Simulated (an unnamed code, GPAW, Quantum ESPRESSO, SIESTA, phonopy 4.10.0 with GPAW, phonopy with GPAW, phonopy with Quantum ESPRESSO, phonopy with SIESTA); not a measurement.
# SrTiTe3 (Pm-3m): zone-centre modes from displaced atoms, part 2 of 3

Wanted: relaxed cell and Γ modes of SrTiTe3 (Pm-3m), from more than one program.

Quantum ESPRESSO 7.5; DFT LDA, scalar-relativistic, plane waves, JTH PAW pseudopotentials (first level; the others are named where they enter).

So far, highest optical zone-centre mode (no LO-TO term) (cm⁻¹): step 5 (force constants by phonopy, Quantum ESPRESSO LDA (own cell)) 236.

The structure was built from a prototype and need not be the compound's stable phase.

## 7. Forces on displaced atoms, GPAW LDA (own cell)

Level of this step: DFT LDA, scalar-relativistic, plane waves, GPAW PAW setups (GPAW).

Contents of forces.py:

```python
import os
import numpy as np
from ase.io import read, write
from gpaw import GPAW, PW, FermiDirac
from glob import glob
from ase.parallel import parprint, world

def calculator(label):
    return GPAW(mode=PW(600), xc='LDA', kpts={'size': (8, 8, 8), 'gamma': True}, occupations=FermiDirac(0.1),
                convergence={'forces': 1e-4, 'density': 1e-7}, maxiter=200, txt=label + '.txt')

forces = []
for name in sorted(glob('POSCAR-*')):
    atoms = read(name, format='vasp')
    atoms.calc = calculator(name.replace('POSCAR', 'disp'))
    forces.append(atoms.get_forces())
    parprint(name, 'energy', round(atoms.get_potential_energy(), 6), 'eV  largest force', round(float(abs(forces[-1]).max()), 5), 'eV/A', flush=True)
if world.rank == 0:
    np.save('forces.npy', np.array(forces))
```

Contents of POSCAR:

```
Sr Ti Te
 1.0000000000000000
     5.2997126000000003    0.0000000000000000    0.0000000000000000
     0.0000000000000000    5.2997126000000003    0.0000000000000000
     0.0000000000000000    0.0000000000000000    5.2997126000000003
 Sr  Ti  Te 
   1   1   3
Direct
  0.0000000000000000  0.0000000000000000  0.0000000000000000
  0.5000000000000000  0.5000000000000000  0.5000000000000000
  0.5000000000000000  0.5000000000000000  0.0000000000000000
  0.5000000000000000  0.0000000000000000  0.5000000000000000
  0.0000000000000000  0.5000000000000000  0.5000000000000000
```

Contents of displace.py:

```python
import phonopy
from phonopy.interface.calculator import read_crystal_structure, write_supercells_with_displacements

cell, info = read_crystal_structure('POSCAR', interface_mode='vasp')
ph = phonopy.Phonopy(cell, supercell_matrix=[1, 1, 1], primitive_matrix='P')
ph.generate_displacements(distance=0.01)
write_supercells_with_displacements('vasp', ph.supercell, ph.supercells_with_displacements)
ph.save('phonopy_disp.yaml')
print(len(ph.supercells_with_displacements), 'displaced supercells of', len(ph.supercell), 'atoms')
```

The run is started by

```sh
python displace.py
mpirun -n 4 gpaw python forces.py
```

Log:

```text
POSCAR-001 energy -25.17143 eV  largest force 0.00427 eV/A
POSCAR-002 energy -25.171176 eV  largest force 0.07781 eV/A
POSCAR-003 energy -25.171111 eV  largest force 0.08417 eV/A
```

Worked out from the results:

```
net force left over, by displaced cell : 0, 0, 0 eV/Å
```

The largest force components lie between 0.0043 and 0.084 eV/Å; forces this small want a tight SCF.

## 8. Force constants by phonopy, GPAW LDA (own cell)

Contents of phonons.py:

```python
import numpy as np
import phonopy

ph = phonopy.load('phonopy_disp.yaml', produce_fc=False, is_nac=False)
f = np.load('forces.npy')
ph.forces = f - f.mean(axis=1, keepdims=True)
ph.produce_force_constants()
ph.symmetrize_force_constants()
ph.run_qpoints([[0, 0, 0]])
print('THz', np.round(ph.qpoints.frequencies[0], 3))
ph.set_irreps([0, 0, 0], degeneracy_tolerance=0.05)
ph.show_irreps()
```

The run is started by

```sh
python phonons.py
```

Log:

```text
THz [-1.332 -1.332 -1.332 -1.125 -1.125 -1.125 -0.911 -0.911 -0.911 -0.
 -0.     0.     7.016  7.016  7.016]

-------------------------------
  Irreducible representations
-------------------------------
q-point: [0. 0. 0.]
Point group: m-3m
Point group at q-point: m-3m

Original rotation matrices:

     1         2         3         4         5         6
 --------  --------  --------  --------  --------  --------
  1  0  0  -1  0  0   0 -1  0   0  1  0  -1  0  0   1  0  0
  0  1  0   0 -1  0   1  0  0  -1  0  0   0 -1  0   0  1  0
  0  0  1   0  0 -1   0  0  1   0  0 -1   0  0  1   0  0 -1

     7         8         9        10        11        12
 --------  --------  --------  --------  --------  --------
  0  1  0   0 -1  0   1  0  0  -1  0  0   0 -1  0   0  1  0
 -1  0  0   1  0  0   0 -1  0   0  1  0  -1  0  0   1  0  0
  0  0  1   0  0 -1   0  0 -1   0  0  1   0  0 -1   0  0  1

    13        14        15        16        17        18
 --------  --------  --------  --------  --------  --------
 -1  0  0   1  0  0   0  1  0   0 -1  0   0  0  1   0  0 -1
  0  1  0   0 -1  0   1  0  0  -1  0  0   1  0  0  -1  0  0
  0  0 -1   0  0  1   0  0 -1   0  0  1   0  1  0   0 -1  0

    19        20        21        22        23        24
 --------  --------  --------  --------  --------  --------
  0  0  1   0  0 -1   0  0  1   0  0 -1   0  0  1   0  0 -1
  0 -1  0   0  1  0  -1  0  0   1  0  0   0  1  0   0 -1  0
  1  0  0  -1  0  0   0 -1  0   0  1  0  -1  0  0   1  0  0

    25        26        27        28        29        30
 --------  --------  --------  --------  --------  --------
  0  0 -1   0  0  1   0  0 -1   0  0  1   0  0 -1   0  0  1
  1  0  0  -1  0  0   0 -1  0   0  1  0  -1  0  0   1  0  0
  0 -1  0   0  1  0  -1  0  0   1  0  0   0  1  0   0 -1  0

    31        32        33        34        35        36
 --------  --------  --------  --------  --------  --------
  0  0 -1   0  0  1   0  1  0   0 -1  0   1  0  0  -1  0  0
[...]
37        38        39        40        41        42
 --------  --------  --------  --------  --------  --------
[...]
43        44        45        46        47        48
 --------  --------  --------  --------  --------  --------
[...]
Transformation matrix:

 1.000  0.000  0.000
 0.000  1.000  0.000
 0.000  0.000  1.000

Rotation matrices after transformation matrix:

     E         i        C4        S4       C4^2       sgh
 --------  --------  --------  --------  --------  --------
[...]
C4        S4       C4^2       sgh       C2        sgd
 --------  --------  --------  --------  --------  --------
[...]
C4^2       sgh       C2        sgd       C3        S6
 --------  --------  --------  --------  --------  --------
[...]
C2        sgd       C3        S6        C4        S4
 --------  --------  --------  --------  --------  --------
[...]
C3        S6        C2        sgd       C3        S6
 --------  --------  --------  --------  --------  --------
[...]
C4        S4        C3        S6        C4        S4
 --------  --------  --------  --------  --------  --------
[...]
0  1  0   0 -1  0   0  0  1   0  0 -1   0  0  1   0  0 -1
  1  0  0  -1  0  0   1  0  0  -1  0  0   0 -1  0   0  1  0

    C3        S6        C2        sgd       C3        S6
 --------  --------  --------  --------  --------  --------
  0 -1  0   0  1  0  -1  0  0   1  0  0   0 -1  0   0  1  0
  0  0  1   0  0 -1   0  0  1   0  0 -1   0  0 -1   0  0  1
 -1  0  0   1  0  0   0  1  0   0 -1  0   1  0  0  -1  0  0

    C2        sgd       C3        S6        C4        S4
 --------  --------  --------  --------  --------  --------
 -1  0  0   1  0  0   0  1  0   0 -1  0   1  0  0  -1  0  0
  0  0 -1   0  0  1   0  0 -1   0  0  1   0  0 -1   0  0  1
  0 -1  0   0  1  0  -1  0  0   1  0  0   0  1  0   0 -1  0

Character table:

  1 (  -1.332): T1u
    ( 3,   0.0) ( 3, 180.0) ( 1,   0.0) ( 1, 180.0) ( 1, 180.0) ( 1,   0.0)
    ( 1,   0.0) ( 1, 180.0) ( 1, 180.0) ( 1,   0.0) ( 1, 180.0) ( 1,   0.0)
    ( 1, 180.0) ( 1,   0.0) ( 1, 180.0) ( 1,   0.0) ( 0,   0.0) ( 0,   0.0)
    ( 1, 180.0) ( 1,   0.0) ( 0,   0.0) ( 0,   0.0) ( 1,   0.0) ( 1, 180.0)
    ( 0,   0.0) ( 0,   0.0) ( 1, 180.0) ( 1,   0.0) ( 0,   0.0) ( 0,   0.0)
    ( 1,   0.0) ( 1, 180.0) ( 0,   0.0) ( 0,   0.0) ( 1,   0.0) ( 1, 180.0)
    ( 0,   0.0) ( 0,   0.0) ( 1, 180.0) ( 1,   0.0) ( 0,   0.0) ( 0,   0.0)
    ( 1, 180.0) ( 1,   0.0) ( 0,   0.0) ( 0,   0.0) ( 1,   0.0) ( 1, 180.0)

  4 (  -1.125): T2u
    ( 3,   0.0) ( 3, 180.0) ( 1, 180.0) ( 1,   0.0) ( 1, 180.0) ( 1,   0.0)
    ( 1, 180.0) ( 1,   0.0) ( 1, 180.0) ( 1,   0.0) ( 1,   0.0) ( 1, 180.0)
    ( 1, 180.0) ( 1,   0.0) ( 1,   0.0) ( 1, 180.0) ( 0,   0.0) ( 0,   0.0)
    ( 1,   0.0) ( 1, 180.0) ( 0,   0.0) ( 0,   0.0) ( 1, 180.0) ( 1,   0.0)
    ( 0,   0.0) ( 0,   0.0) ( 1,   0.0) ( 1, 180.0) ( 0,   0.0) ( 0,   0.0)
    ( 1, 180.0) ( 1,   0.0) ( 0,   0.0) ( 0,   0.0) ( 1, 180.0) ( 1,   0.0)
    ( 0,   0.0) ( 0,   0.0) ( 1,   0.0) ( 1, 180.0) ( 0,   0.0) ( 0,   0.0)
    ( 1,   0.0) ( 1, 180.0) ( 0,   0.0) ( 0,   0.0) ( 1, 180.0) ( 1,   0.0)

  7 (  -0.911): T1u
[...]
10 (   0.000): T1u
[...]
13 (   7.016): T1u
    ( 3,   0.0) ( 3, 180.0) ( 1,   0.0) ( 1, 180.0) ( 1, 180.0) ( 1,   0.0)
    ( 1,   0.0) ( 1, 180.0) ( 1, 180.0) ( 1,   0.0) ( 1, 180.0) ( 1,   0.0)
    ( 1, 180.0) ( 1,   0.0) ( 1, 180.0) ( 1,   0.0) ( 0,   0.0) ( 0,   0.0)
    ( 1, 180.0) ( 1,   0.0) ( 0,   0.0) ( 0,   0.0) ( 1,   0.0) ( 1, 180.0)
    ( 0,   0.0) ( 0,   0.0) ( 1, 180.0) ( 1,   0.0) ( 0,   0.0) ( 0,   0.0)
    ( 1,   0.0) ( 1, 180.0) ( 0,   0.0) ( 0,   0.0) ( 1,   0.0) ( 1, 180.0)
    ( 0,   0.0) ( 0,   0.0) ( 1, 180.0) ( 1,   0.0) ( 0,   0.0) ( 0,   0.0)
    ( 1, 180.0) ( 1,   0.0) ( 0,   0.0) ( 0,   0.0) ( 1,   0.0) ( 1, 180.0)
```

Numbers from this step:

```yaml
highest_optical_zone_centre_mode_no_lo_to_term: 234.0 cm⁻¹
lowest_optical_zone_centre_mode: -44.44 cm⁻¹
```

No LO-TO term; unit eigenvectors of the mass-weighted matrix. The modes at Γ (shares of kinetic energy by element, %) (negative means imaginary):

```
mode  frequency (cm⁻¹)  symmetry  Sr %  Ti %  Te %
   1             -44.4       T1u    53    24    23
   2             -44.4       T1u    53    24    23
   3             -44.4       T1u    53    24    23
   4             -37.5       T2u     0     0   100
   5             -37.5       T2u     0     0   100
   6             -37.5       T2u     0     0   100
   7             -30.4       T1u    30    17    53
   8             -30.4       T1u    30    17    53
   9             -30.4       T1u    30    17    53
  10               0.0       T1u    17     9    74
  11               0.0       T1u    17     9    74
  12               0.0       T1u    17     9    74
  13             234.0       T1u     0    50    50
  14             234.0       T1u     0    50    50
  15             234.0       T1u     0    50    50
```

The highest optical mode goes from 236.0 cm⁻¹ in the first level to 234.0 cm⁻¹, in a cell 0.6 % smaller.

## 9. Side by side: Quantum ESPRESSO LDA JTH PAW 40 (own cell) and GPAW LDA 600 (own cell)

Modes are matched by rank at each shared wavevector, so modes of unlike symmetry can be paired where their order differs.

Numbers from this step:

```yaml
root_mean_square_difference: 1.26 cm⁻¹
largest_difference: 2 cm⁻¹
```

Mode numbers are those of the first run; the acoustic modes at Γ are left out. Frequencies side by side, by row:

```
q (reciprocal lattice)  mode  Quantum ESPRESSO LDA JTH PAW 40 (own cell) (cm⁻¹)  GPAW LDA 600 (own cell) (cm⁻¹)
                 0 0 0     1                                             -45.12                          -44.44
                 0 0 0     2                                             -45.12                          -44.44
                 0 0 0     3                                             -45.12                          -44.44
                 0 0 0     4                                             -38.49                          -37.52
                 0 0 0     5                                             -38.49                          -37.52
                 0 0 0     6                                             -38.49                          -37.52
                 0 0 0     7                                             -31.36                           -30.4
                 0 0 0     8                                             -31.36                           -30.4
                 0 0 0     9                                             -31.36                           -30.4
                 0 0 0    13                                                236                             234
                 0 0 0    14                                                236                             234
                 0 0 0    15                                                236                             234
```

The largest difference on the solved modes is 2.0 cm⁻¹, 0.85 % of the first level's highest frequency.

## 10. Forces on displaced atoms, SIESTA LDA TZP

Strictly confined atomic orbitals (TZP) keep the basis small; forces then carry an error of the basis and a ripple from the real-space grid.

This step: DFT LDA, numerical atomic orbitals (TZP), PseudoDojo norm-conserving pseudopotentials converted to PSML (SIESTA 5.4.2).

Contents of forces.py:

```python
import os
import numpy as np
from ase.io import read, write
from ase.units import Rydberg
from ase.calculators.siesta import Siesta
from ase.calculators.siesta.parameters import Species
from glob import glob

def calculator(label):
    return Siesta(label='siesta', directory=label, command='mpirun -n 4 siesta < PREFIX.fdf > PREFIX.out', xc='PW92', basis_set='TZP',
                  energy_shift=0.005 * Rydberg, mesh_cutoff=800 * Rydberg, spin='non-polarized', pseudo_path=os.path.abspath('pseudo'), symlink_pseudos=True,
                  species=[Species(symbol=e, basis_set='TZP', pseudopotential=e + '.psml') for e in ['Sr', 'Ti', 'Te']],
                  fdf_arguments={'kgrid.MonkhorstPack': ['8 0 0 0.0', '0 8 0 0.0', '0 0 8 0.0'], 'SCF.DM.Tolerance': 1e-6, 'MaxSCFIterations': 200, 'SCF.MustConverge': True,
                                 'ElectronicTemperature': '0.1 eV', 'SCF.Mixer.Weight': 0.2, 'SCF.Mixer.History': 8, 'Diag.ParallelOverK': True,
                                 'Grid.CellSampling': ['0.5 0.5 0.0', '0.5 0.0 0.5', '0.0 0.5 0.5']})

forces = []
for name in sorted(glob('POSCAR-*')):
    atoms = read(name, format='vasp')
    atoms.calc = calculator(name.replace('POSCAR', 'disp'))
    forces.append(atoms.get_forces())
    print(name, 'energy', round(atoms.get_potential_energy(), 6), 'eV  largest force', round(float(abs(forces[-1]).max()), 5), 'eV/A', flush=True)
np.save('forces.npy', np.array(forces))
```

Contents of POSCAR:

```
Sr Ti Te
 1.0000000000000000
     5.3104601999999987    0.0000000000000000    0.0000000000000000
     0.0000000000000000    5.3104601999999987    0.0000000000000000
     0.0000000000000000    0.0000000000000000    5.3104601999999987
 Sr  Ti  Te 
   1   1   3
Direct
  0.0000000000000000  0.0000000000000000  0.0000000000000000
  0.5000000000000000  0.5000000000000000  0.5000000000000000
  0.5000000000000000  0.5000000000000000  0.0000000000000000
  0.5000000000000000  0.0000000000000000  0.5000000000000000
  0.0000000000000000  0.5000000000000000  0.5000000000000000
```

displace.py is that of step 7.

The run is started by

```sh
python displace.py
python forces.py
```

Log:

```text
POSCAR-001 energy -11089.622219 eV  largest force 0.00442 eV/A
POSCAR-002 energy -11089.622013 eV  largest force 0.0803 eV/A
POSCAR-003 energy -11089.621905 eV  largest force 0.0907 eV/A
```

Worked out from the results:

| Item | Value |
| --- | --- |
| net force left over, by displaced cell | 3.00e-4, 3.50e-4, 7.00e-5 eV/Å |

The largest force components lie between 0.0044 and 0.091 eV/Å; forces this small want a tight SCF.

(Continued in part 3 of 3.)

[Host names and launcher messages were left out of these logs when they were recorded.]

[Logs are printed without paths, hosts, clocks, repeated set-up lines and the standing remarks that a program may print on its own settings, such as how far it seeks lower states.]

[Hosts, paths, dates, database ids (printed as entryN), source tags and the programs' standing remarks are cut or masked in the printed files.]
